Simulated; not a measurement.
# Thickness series of a Ir/BeO/Os junction, part 4 of 6

How fast does the current through Ir/BeO/Os fall with each added layer? The lower electrode is Ir fcc(111), the upper one Os hcp(0001); the barrier is BeO zinc blende(111) (whole bilayers). In the first transport cell, after relaxation, the nearest pair of electrode and barrier is Ir–O at 2.16 Å, along the normal, at the lower face and Os–Be at 2.64 Å, along the normal, at the upper one. All share a net of side 2.719 Å, which strains the lower electrode by -0.6 %, the upper one by -1.1 % and the barrier by +0.7 %, against typed lattice constants near PBE's. The first steps treat the bulk electrodes alone.

PBE DFT, plane waves, PAW files (the session's first sound run).

So far, transmission at the Fermi level (a spin, zone mean): step 5 (transmission over a wide range of energy) 5.7e-5.

## (6) Conductance, atomic planes in the barrier 4, gap between the electrodes 7.51 Å

Level of this step: PBE DFT, plane waves, PAW files; ballistic transmission by layer matching between semi-infinite leads.

System of this step: Ir/BeO/Os. The cell holds 23 atoms: 8 Ir, 2 O, 2 Be and 11 Os. Cell: a = 2.719 Å, b = 2.719 Å, c = 59.018 Å, α = 90.0°, β = 90.0°, γ = 120.0°. Regions: left electrode, 8 atoms (8 Ir); barrier, 4 atoms (2 O and 2 Be); right electrode, 11 atoms (11 Os). Vacuum lies along c.

The conductance needs T(E) within ten thermal energies of the Fermi level, on steps under 1.5 kT, and a finer mesh (30×30), since the current can rest on few wavevectors.

Input file input.yaml:

```yaml
crystal:
  lattice:
    - [2.719, 0.0, 0.0]
    - [-1.3595, 2.3547230729, 0.0]
    - [0.0, 0.0, 59.0183711386]
  atoms:
    - { symbol: Ir, position: [0.66666667, 0.33333333, 0.1186071365] }
    - { symbol: Ir, position: [0.0, 0.0, 0.1566245604] }
    - { symbol: Ir, position: [0.33333333, 0.66666667, 0.1946419843] }
    - { symbol: Ir, position: [0.66666667, 0.33333333, 0.2326594082] }
    - { symbol: Ir, position: [0.0, 0.0, 0.2706768321] }
    - { symbol: Ir, position: [0.33333333, 0.66666667, 0.308694256] }
    - { symbol: Ir, position: [0.66666667, 0.33333333, 0.3467116799] }
    - { symbol: Ir, position: [0.0, 0.0, 0.3837074902] }
    - { symbol: O, position: [0.0, 0.0, 0.4203509445] }
    - { symbol: Be, position: [0.33333333, 0.66666667, 0.4284812582] }
    - { symbol: O, position: [0.33333333, 0.66666667, 0.4571030549] }
    - { symbol: Be, position: [0.66666667, 0.33333333, 0.4661926779] }
    - { symbol: Os, position: [0.66666667, 0.33333333, 0.5109284877] }
    - { symbol: Os, position: [0.33333333, 0.66666667, 0.5475035619] }
    - { symbol: Os, position: [0.66666667, 0.33333333, 0.5846023732] }
    - { symbol: Os, position: [0.33333333, 0.66666667, 0.6217011845] }
    - { symbol: Os, position: [0.66666667, 0.33333333, 0.6587999958] }
    - { symbol: Os, position: [0.33333333, 0.66666667, 0.6958988071] }
    - { symbol: Os, position: [0.66666667, 0.33333333, 0.7329976184] }
    - { symbol: Os, position: [0.33333333, 0.66666667, 0.7700964297] }
    - { symbol: Os, position: [0.66666667, 0.33333333, 0.8071952409] }
    - { symbol: Os, position: [0.33333333, 0.66666667, 0.8442940522] }
    - { symbol: Os, position: [0.66666667, 0.33333333, 0.8813928635] }
kpoints:
  mp_grid: { grid: [12, 12, 1] }
scf:
  occupations: { method: fermi_dirac, width: 0.1 }
  max_iter: 150
hamiltonian:
  xc: pbe
output:
  transmission:
    kmesh: [30, 30]
    e_range: [-0.26, 0.27]
    de: 0.0375
    leads: [[3, 4], [17, 19]]
```

Launch:

```bash
dft run input.yaml --threads 4 --pin off --max-ram 10240MiB --backend cpu --events-out ev --progress --plain --runs-dir out
```

Numbers of over 12 decimals in the logs are rounded to 6 here.

What it wrote:

```text
[...]
Crystal: 23 atoms, lattice volume = 377.865 Å³
Basis set: ecut = 420 eV, 7427 PW (Γ)
Bands: 197, of which v1, the nominal top of the filled ones, is band 164 counted from 1 (163 counted from 0)
Symmetry: 6 space group operations
[...]
k-points: 19 of 144 (time reversal used)
[...]
SCF iter   1: F=—  HF=-222035.014280 eV  |F-HF|=—  |Δ(HF+E_count)|=         —  Δρ=2.50e-2  dr2=5.08e2  ethr=1.77e-3  ⟨swp⟩=7.0  Hψ=14925  notcnv=0  defer=52
[...]
SCF iter  11: F=-222034.276294 eV  HF=-222034.276294 eV  |F-HF|=5.29e-8  |Δ(HF+E_count)|=   7.74e-9  Δρ=1.77e-6  dr2=6.15e-8  ethr=3.05e-11  ⟨swp⟩=10.5  Hψ=10332  notcnv=0
SCF 1 converged in 11 iterations: F = -222034.276294 eV  dr2 = 6.15e-8
[...]
transmission: 451 of 4459 steps passed
transmission: 892 of 4459 steps passed
[...]
transmission: 4459 of 4459 steps passed
SCF converged after 11 iterations
Free energy (F): -222034.276294 eV
[...]
Internal energy: -222033.761253 eV  (E = F + TS)
E sigma→0 (E₀):  -222034.018773 eV
Entropy (-TS):   -0.515041 eV (-22.393 meV/atom)
Fermi energy:    17.790758 eV
[...]
--- Band table (eV; the first three rows and the last of 19) ---
  k-point 0: bands = [... 160 lower, 16.5528, 16.6086, 16.6086, 16.6488, 16.6488, 16.7441, 16.8654, 16.8654, ... 29 higher]
  k-point 1: bands = [... 160 lower, 16.3730, 16.4085, 16.4322, 16.4832, 16.6069, 16.6667, 16.7454, 16.7514, ... 29 higher]
  k-point 2: bands = [... 160 lower, 16.0908, 16.1550, 16.2314, 16.3536, 16.4338, 16.5246, 16.5311, 16.7176, ... 29 higher]
  k-point 18: bands = [... 160 lower, 18.0319, 18.0625, 18.1578, 18.3103, 18.3247, 18.3295, 18.6701, 18.6986, ... 29 higher]
--- Transmission ---
  basis      : 55 plane waves across, 49 finite elements along
  points     : 91, standing for a mesh of 30 x 30
  filling    : by the input's occupations and mesh, since the crystals that have channels conduct as metals do. If one of these is a semiconductor, that mesh has misplaced its level
[...]
filled         : 13.2 meV under the level at which it is neutral
    channels       : 1.615556e0 a spin
    conductance    : 1.9284e15 S/m² at 300 K; may be off by some 0.0 % by where its bands' edges are placed, 6.2 % from the k-mesh, 0.0 % from the distance to neutral
    slowest decay  : 0.0493 /Å at (0.3333, 0.3333)
[...]
filled         : 10.3 meV under the level at which it is neutral
    channels       : 1.187778e0 a spin
[...]
slowest decay  : 0.0519 /Å at (0.1667, 0.1667)
  junction   : crystal 0 to crystal 1, 14.16 to 38.48 Å
    transmission   : 1.794393e-2 a spin
    conductance    : 2.0393e13 S/m² at 300 K (2.9408e13 on every other point, 2.0447e13 on every other energy)
    error estimate : 0.3 % from the energy spacing and 0.5 % from band edges of the leads and from resonances (wavevectors taken as independent; lower de), 32.2 % from the k-mesh, 15.6 % from the steps of its leads' Hamiltonians or their offsets (lay more layers), 5.8 % from the distance to neutral
    resistance     : 4.8428e-2 Ω µm² beyond half of each lead's own
```

Wall time 2.4 min (4 threads of Intel Xeon Platinum 8259CL at 2.50GHz (Skylake/Cascade Lake), shared host); peak memory 2.2 GiB; 8.3 min of CPU time.

This step gave:

```yaml
free_energy: -222034.2763 eV
fermi_energy: 17.79 eV
transmission_at_the_fermi_level_a_spin_zone_mean: 0.01794
channels_of_the_lower_lead: 1.616
channels_of_the_upper_lead: 1.188
potential_step_in_the_lower_lead: 9.7 meV
ballistic_conductance_of_the_lower_lead: 1.93e15 S/m²
potential_step_in_the_upper_lead: 11.3 meV
ballistic_conductance_of_the_upper_lead: 1.43e15 S/m²
junction_conductance: 2.04e13 S/m²
error_estimates_by_source_in_the_log_s_order: 0.3, 0.5, 32.2, 15.6, 5.8 %
resistance_area_product_beyond_the_leads: 0.04843 Ω um²
```

One spin. The transmission, zone mean by energy, zero at the Fermi level:

| energy (eV) | transmission, zone mean |
| --- | --- |
| -0.260 | 0.0133 |
| -0.223 | 0.00920 |
| -0.185 | 0.00962 |
| -0.147 | 0.0101 |
| -0.110 | 0.00920 |
| -0.072 | 0.0107 |
| -0.035 | 0.0172 |
| 0.003 | 0.0179 |
| 0.040 | 0.0113 |
| 0.077 | 0.0101 |
| 0.115 | 0.00917 |
| 0.152 | 0.00919 |
| 0.190 | 0.0101 |
| 0.228 | 0.0128 |
| 0.265 | 0.0161 |

One spin. Table of open channels, zone mean by energy, zero at the Fermi level:

| energy (eV) | lower lead | upper lead |
| --- | --- | --- |
| -0.260 | 1.49 | 1.28 |
| -0.223 | 1.51 | 1.22 |
| -0.185 | 1.54 | 1.23 |
| -0.147 | 1.55 | 1.21 |
| -0.110 | 1.58 | 1.19 |
| -0.072 | 1.58 | 1.21 |
| -0.035 | 1.60 | 1.19 |
| 0.003 | 1.62 | 1.19 |
| 0.040 | 1.57 | 1.15 |
| 0.077 | 1.58 | 1.15 |
| 0.115 | 1.66 | 1.15 |
| 0.152 | 1.68 | 1.17 |
| 0.190 | 1.67 | 1.23 |
| 0.228 | 1.67 | 1.21 |
| 0.265 | 1.64 | 1.19 |

Transmission over k1 and k2. At 0.0025 eV from the Fermi level.

Values, 12 rows by 16 columns, each cell a mean:
```
0.024 0.015 0.087 0.050 0.001 0.014 0.110 0.019 0.025 0.016 0.004 0.010 0.006 0.011 0.004 0.010
0.079 0.089 0.014 0.007 0.000 0.000 0.002 0.012 0.001 0.076 0.092 0.018 0.002 0.001 0.002 0.011
0.001 0.002 0.001 0.005 0.009 0.007 0.007 0.010 0.008 0.002 0.001 0.002 0.005 0.004 0.002 0.007
0.023 0.000 0.000 0.003 0.016 0.020 0.020 0.020 0.019 0.009 0.001 0.000 0.001 0.031 0.003 0.011
0.060 0.080 0.004 0.003 0.016 0.020 0.014 0.010 0.015 0.019 0.013 0.003 0.001 0.132 0.010 0.009
0.027 0.018 0.004 0.006 0.016 0.020 0.012 0.002 0.002 0.011 0.020 0.016 0.007 0.014 0.003 0.032
0.025 0.014 0.039 0.023 0.006 0.016 0.019 0.010 0.003 0.006 0.016 0.020 0.011 0.002 0.030 0.037
0.030 0.002 0.077 0.042 0.000 0.002 0.012 0.020 0.018 0.016 0.019 0.020 0.009 0.000 0.005 0.084
0.007 0.006 0.007 0.006 0.001 0.000 0.001 0.009 0.017 0.018 0.017 0.017 0.011 0.001 0.000 0.001
0.029 0.007 0.001 0.003 0.007 0.040 0.107 0.023 0.005 0.003 0.002 0.003 0.004 0.002 0.034 0.109
0.011 0.002 0.002 0.003 0.003 0.005 0.010 0.007 0.004 0.050 0.008 0.000 0.001 0.057 0.001 0.013
0.028 0.009 0.026 0.015 0.006 0.030 0.007 0.031 0.027 0.035 0.083 0.009 0.001 0.111 0.010 0.030
```
Columns: k1 (b1) from -0.5 to 0.467; rows upwards: k2 (b2) from -0.5 to 0.467.

G = 2.0e13 S/m² (1/G = 0.0490 Ω µm²). The largest error estimate is 32 %, from the mesh across the current. In the worse lead the potential repeats within 11 meV, which the program lets pass, though it still puts 16 % of error on the junction's conductance through them. By hand, Landauer's formula with T at one energy: G = (e²/h) ΣT / A = 3.874e-5 S × 0.0359 / 6.402 Å² = 2.2e13 S/m², with T summed over both spins. The printed value averages T over the Fermi window and is 0.94 times this.

## (7) Conductance, atomic planes in the barrier 6, gap between the electrodes 9.71 Å

System of this step: Ir/BeO/Os. The cell holds 25 atoms: 8 Ir, 3 O, 3 Be and 11 Os. Cell: a = 2.719 Å, b = 2.719 Å, c = 61.225 Å, α = 90.0°, β = 90.0°, γ = 120.0°. Regions: left electrode, 8 atoms (8 Ir); barrier, 6 atoms (3 O and 3 Be); right electrode, 11 atoms (11 Os). Vacuum lies along c.

Barrier layers are added or taken out in the middle, and the relaxed faces stay.

Input file input.yaml:

```yaml
crystal:
  lattice:
    - [2.719, 0.0, 0.0]
    - [-1.3595, 2.3547230729, 0.0]
    - [0.0, 0.0, 61.224750137]
  atoms:
    - { symbol: Ir, position: [0.66666667, 0.33333333, 0.1143328472] }
    - { symbol: Ir, position: [0.0, 0.0, 0.1509802231] }
    - { symbol: Ir, position: [0.33333333, 0.66666667, 0.187627599] }
    - { symbol: Ir, position: [0.66666667, 0.33333333, 0.2242749749] }
    - { symbol: Ir, position: [0.0, 0.0, 0.2609223508] }
    - { symbol: Ir, position: [0.33333333, 0.66666667, 0.2975697268] }
    - { symbol: Ir, position: [0.66666667, 0.33333333, 0.3342171027] }
    - { symbol: Ir, position: [0.0, 0.0, 0.3698796813] }
    - { symbol: O, position: [0.0, 0.0, 0.4052026018] }
    - { symbol: Be, position: [0.33333333, 0.66666667, 0.4130399204] }
    - { symbol: O, position: [0.33333333, 0.66666667, 0.4406302628] }
    - { symbol: Be, position: [0.66666667, 0.33333333, 0.4492680907] }
    - { symbol: O, position: [0.66666667, 0.33333333, 0.4767298299] }
    - { symbol: Be, position: [0.0, 0.0, 0.48542969] }
    - { symbol: Os, position: [0.0, 0.0, 0.5285533389] }
    - { symbol: Os, position: [0.66666667, 0.33333333, 0.5638103437] }
    - { symbol: Os, position: [0.0, 0.0, 0.5995722113] }
    - { symbol: Os, position: [0.66666667, 0.33333333, 0.635334079] }
    - { symbol: Os, position: [0.0, 0.0, 0.6710959467] }
    - { symbol: Os, position: [0.66666667, 0.33333333, 0.7068578144] }
    - { symbol: Os, position: [0.0, 0.0, 0.7426196821] }
    - { symbol: Os, position: [0.66666667, 0.33333333, 0.7783815498] }
    - { symbol: Os, position: [0.0, 0.0, 0.8141434175] }
    - { symbol: Os, position: [0.66666667, 0.33333333, 0.8499052852] }
    - { symbol: Os, position: [0.0, 0.0, 0.8856671528] }
kpoints:
  mp_grid: { grid: [12, 12, 1] }
scf:
  occupations: { method: fermi_dirac, width: 0.1 }
  max_iter: 150
hamiltonian:
  xc: pbe
output:
  transmission:
    kmesh: [30, 30]
    e_range: [-0.26, 0.27]
    de: 0.0375
    leads: [[3, 4], [19, 21]]
```

What it wrote:

```text
[...]
Crystal: 25 atoms, lattice volume = 391.991 Å³
Basis set: ecut = 420 eV, 7711 PW (Γ)
Bands: 202, of which v1, the nominal top of the filled ones, is band 168 counted from 1 (167 counted from 0)
Symmetry: 6 space group operations
[...]
k-points: 19 of 144 (time reversal used)
[...]
SCF iter   1: F=—  HF=-222698.177889 eV  |F-HF|=—  |Δ(HF+E_count)|=         —  Δρ=2.45e-2  dr2=4.72e2  ethr=1.77e-3  ⟨swp⟩=7.0  Hψ=15638  notcnv=0  defer=71
[...]
SCF iter  11: F=-222697.455703 eV  HF=-222697.455703 eV  |F-HF|=2.32e-8  |Δ(HF+E_count)|=   2.68e-9  Δρ=1.28e-6  dr2=2.77e-8  ethr=2.98e-11  ⟨swp⟩=10.6  Hψ=10475  notcnv=0
SCF 1 converged in 11 iterations: F = -222697.455703 eV  dr2 = 2.77e-8
[...]
transmission: 478 of 4732 steps passed
transmission: 950 of 4732 steps passed
[...]
transmission: 4732 of 4732 steps passed
SCF converged after 11 iterations
Free energy (F): -222697.455703 eV
[...]
Internal energy: -222696.940593 eV  (E = F + TS)
E sigma→0 (E₀):  -222697.198148 eV
Entropy (-TS):   -0.515110 eV (-20.604 meV/atom)
Fermi energy:    17.462036 eV
[...]
--- Band table (eV; the first three rows and the last of 19) ---
  k-point 0: bands = [... 164 lower, 16.2246, 16.2801, 16.2801, 16.3204, 16.3204, 16.4093, 16.5371, 16.5371, ... 30 higher]
  k-point 1: bands = [... 164 lower, 16.0445, 16.0838, 16.1000, 16.1551, 16.2785, 16.3384, 16.4171, 16.4231, ... 30 higher]
  k-point 2: bands = [... 164 lower, 15.7626, 15.8264, 15.9034, 16.0256, 16.1054, 16.1964, 16.2032, 16.3898, ... 30 higher]
  k-point 18: bands = [... 164 lower, 17.7018, 17.7303, 17.8298, 17.9821, 17.9964, 18.0008, 18.3414, 18.3782, ... 30 higher]
--- Transmission ---
  basis      : 55 plane waves across, 52 finite elements along
  points     : 91, standing for a mesh of 30 x 30
[...]
filled         : 13.2 meV under the level at which it is neutral
    channels       : 1.615556e0 a spin
[...]
slowest decay  : 0.0493 /Å at (0.3333, 0.3333)
[...]
filled         : 10.3 meV under the level at which it is neutral
    channels       : 1.187778e0 a spin
[...]
slowest decay  : 0.0520 /Å at (0.1667, 0.1667)
  junction   : crystal 0 to crystal 1, 14.16 to 40.69 Å
    transmission   : 8.113732e-4 a spin
[...]
resistance     : 6.4879e-1 Ω µm² beyond half of each lead's own
```

It took 2 min on 4 threads; peak memory 2.4 GiB; 7.4 min of CPU time.

Numbers from this step:

```
free energy                                         : -222697.4557 eV
Fermi energy                                        : 17.46 eV
transmission at the Fermi level (a spin, zone mean) : 8.11e-4
potential step in the lower lead                    : 9.9 meV
junction conductance                                : 1.54e12 S/m²
error estimates by source, in the log's order       : 1.2, 1.4, 39.4, 24.8, 10.1 %
resistance-area product beyond the leads            : 0.6488 Ω um²
```

One spin. Table of transmission, zone mean by energy, zero at the Fermi level:

| energy (eV) | transmission, zone mean |
| --- | --- |
| -0.260 | 6.1e-4 |
| -0.223 | 5.5e-4 |
| -0.185 | 5.7e-4 |
| -0.147 | 6.2e-4 |
| -0.110 | 6.4e-4 |
| -0.072 | 7.1e-4 |
| -0.035 | 0.00115 |
| 0.003 | 8.1e-4 |
| 0.040 | 7.1e-4 |
| 0.077 | 7.7e-4 |
| 0.115 | 7.0e-4 |
| 0.152 | 8.5e-4 |
| 0.190 | 9.7e-4 |
| 0.228 | 0.00162 |
| 0.265 | 0.00105 |

One spin. Table of open channels, zone mean by energy, zero at the Fermi level:

(Unchanged from step 6.)

Transmission over k1 and k2. At 0.0025 eV from the Fermi level.

Ten even steps from '0' (0.00 × 1e-3) to '9' (8.86 × 1e-3), each cell a mean:
```
211013000000300112000011200002
100008000000530001000001100000
001001000000010001100000000000
007400000000000004700011000011
000000000000000000000001200031
000000001111111100000000200011
000000001111111110000000010000
000000001122212211100000010000
008100001121111112110000091000
200300001121100001211000030012
210000011122100000121110000012
221001000112210000112110000100
111019000001111100112110000360
000003000000112211122110000021
000001000000011111121110000000
010000100000001111111110000000
013000200000000100000000000000
012000021000420000000000000240
000000000000420000000000000241
000000110000000004200000060000
210000221000021100600000061011
221001000000022211000000010012
```
Columns: k1 (b1) from -0.5 to 0.467; rows upwards: k2 (b2) from -0.5 to 0.467.

G = 1.5e12 S/m² (1/G = 0.649 Ω µm²), 0.076 times the step before of this kind. The largest error estimate is 39 %, from the mesh across the current. In the worse lead the potential repeats within 11 meV, which the program lets pass, though it still puts 25 % of error on the junction's conductance through them.

## (8) Conductance, 27 atoms

System of this step: Ir/BeO/Os. The cell holds 27 atoms: 8 Ir, 4 O, 4 Be and 11 Os. Its edges and angles: a = 2.719 Å, b = 2.719 Å, c = 63.431 Å, α = 90.0°, β = 90.0°, γ = 120.0°. Regions: left electrode, 8 atoms (8 Ir); barrier, 8 atoms (4 O and 4 Be); right electrode, 11 atoms (11 Os). Vacuum lies along c.

Barrier layers are added or taken out in the middle, and the relaxed faces stay.

Input file input.yaml:

```yaml
crystal:
  lattice:
    - [2.719, 0.0, 0.0]
    - [-1.3595, 2.3547230729, 0.0]
    - [0.0, 0.0, 63.4311291353]
  atoms:
    - { symbol: Ir, position: [0.66666667, 0.33333333, 0.1103559103] }
    - { symbol: Ir, position: [0.0, 0.0, 0.1457285494] }
    - { symbol: Ir, position: [0.33333333, 0.66666667, 0.1811011884] }
    - { symbol: Ir, position: [0.66666667, 0.33333333, 0.2164738274] }
    - { symbol: Ir, position: [0.0, 0.0, 0.2518464665] }
    - { symbol: Ir, position: [0.33333333, 0.66666667, 0.2872191055] }
    - { symbol: Ir, position: [0.66666667, 0.33333333, 0.3225917445] }
    - { symbol: Ir, position: [0.0, 0.0, 0.3570138412] }
    - { symbol: O, position: [0.0, 0.0, 0.3911080945] }
    - { symbol: Be, position: [0.33333333, 0.66666667, 0.398672801] }
    - { symbol: O, position: [0.33333333, 0.66666667, 0.425303445] }
    - { symbol: Be, position: [0.66666667, 0.33333333, 0.433640816] }
    - { symbol: O, position: [0.66666667, 0.33333333, 0.4600931204] }
    - { symbol: Be, position: [0.0, 0.0, 0.4684246678] }
    - { symbol: O, position: [0.0, 0.0, 0.494931182] }
    - { symbol: Be, position: [0.33333333, 0.66666667, 0.5033284275] }
    - { symbol: Os, position: [0.33333333, 0.66666667, 0.5449520697] }
    - { symbol: Os, position: [0.0, 0.0, 0.5789827] }
    - { symbol: Os, position: [0.33333333, 0.66666667, 0.6135006322] }
    - { symbol: Os, position: [0.0, 0.0, 0.6480185644] }
    - { symbol: Os, position: [0.33333333, 0.66666667, 0.6825364966] }
    - { symbol: Os, position: [0.0, 0.0, 0.7170544288] }
    - { symbol: Os, position: [0.33333333, 0.66666667, 0.7515723609] }
    - { symbol: Os, position: [0.0, 0.0, 0.7860902931] }
    - { symbol: Os, position: [0.33333333, 0.66666667, 0.8206082253] }
    - { symbol: Os, position: [0.0, 0.0, 0.8551261575] }
    - { symbol: Os, position: [0.33333333, 0.66666667, 0.8896440897] }
kpoints:
  mp_grid: { grid: [12, 12, 1] }
scf:
  occupations: { method: fermi_dirac, width: 0.1 }
  max_iter: 150
hamiltonian:
  xc: pbe
output:
  transmission:
    kmesh: [30, 30]
    e_range: [-0.26, 0.27]
    de: 0.0375
    leads: [[3, 4], [21, 23]]
```

What it wrote:

```text
[...]
Crystal: 27 atoms, lattice volume = 406.117 Å³
Basis set: ecut = 420 eV, 8017 PW (Γ)
Bands: 207, of which v1, the nominal top of the filled ones, is band 172 counted from 1 (171 counted from 0)
Symmetry: 6 space group operations
[...]
k-points: 19 of 144 (time reversal used)
[...]
channels       : 1.615556e0 a spin
[...]
slowest decay  : 0.0492 /Å at (0.3333, 0.3333)
[...]
filled         : 9.5 meV under the level at which it is neutral
    channels       : 1.187778e0 a spin
[...]
slowest decay  : 0.0508 /Å at (0.1667, 0.1667)
  junction   : crystal 0 to crystal 1, 14.16 to 43.69 Å
    transmission   : 4.487231e-5 a spin
[...]
resistance     : 1.5244e1 Ω µm² beyond half of each lead's own
[key lines of the parts left out:]
SCF converged after 11 iterations
Free energy (F): -223360.640881 eV
Fermi energy:    17.155941 eV
```

Wall time 2.7 min (4 threads); peak memory 2.5 GiB; 8.6 min of CPU time.

One spin. Table of transmission, zone mean by energy, zero at the Fermi level:

| energy (eV) | transmission, zone mean |
| --- | --- |
| -0.260 | 6.6e-5 |
| -0.223 | 4.7e-5 |
| -0.185 | 5.0e-5 |
| -0.147 | 4.9e-5 |
| -0.110 | 4.5e-5 |
| -0.072 | 4.7e-5 |
| -0.035 | 5.7e-5 |
| 0.003 | 4.5e-5 |
| 0.040 | 4.0e-5 |
| 0.077 | 3.8e-5 |
| 0.115 | 3.5e-5 |
| 0.152 | 3.5e-5 |
| 0.190 | 3.8e-5 |
| 0.228 | 5.1e-5 |
| 0.265 | 4.9e-5 |

G = 6.6e10 S/m² (1/G = 15.2 Ω µm²), 0.043 times the step before of this kind. The largest error estimate is 22 %, from the leads' potential steps. In the worse lead the potential repeats within 20 meV, which the program lets pass, though it still puts 22 % of error on the junction's conductance through them.

(Continued in part 5 of 6.)

[Logs are printed without paths, hosts, clocks, repeated set-up lines and the standing remarks that a program may print on its own settings, such as how far it seeks lower states.]

[Hosts, paths, dates, database ids (printed as entryN), source tags and the programs' standing remarks are cut or masked in the printed files.]
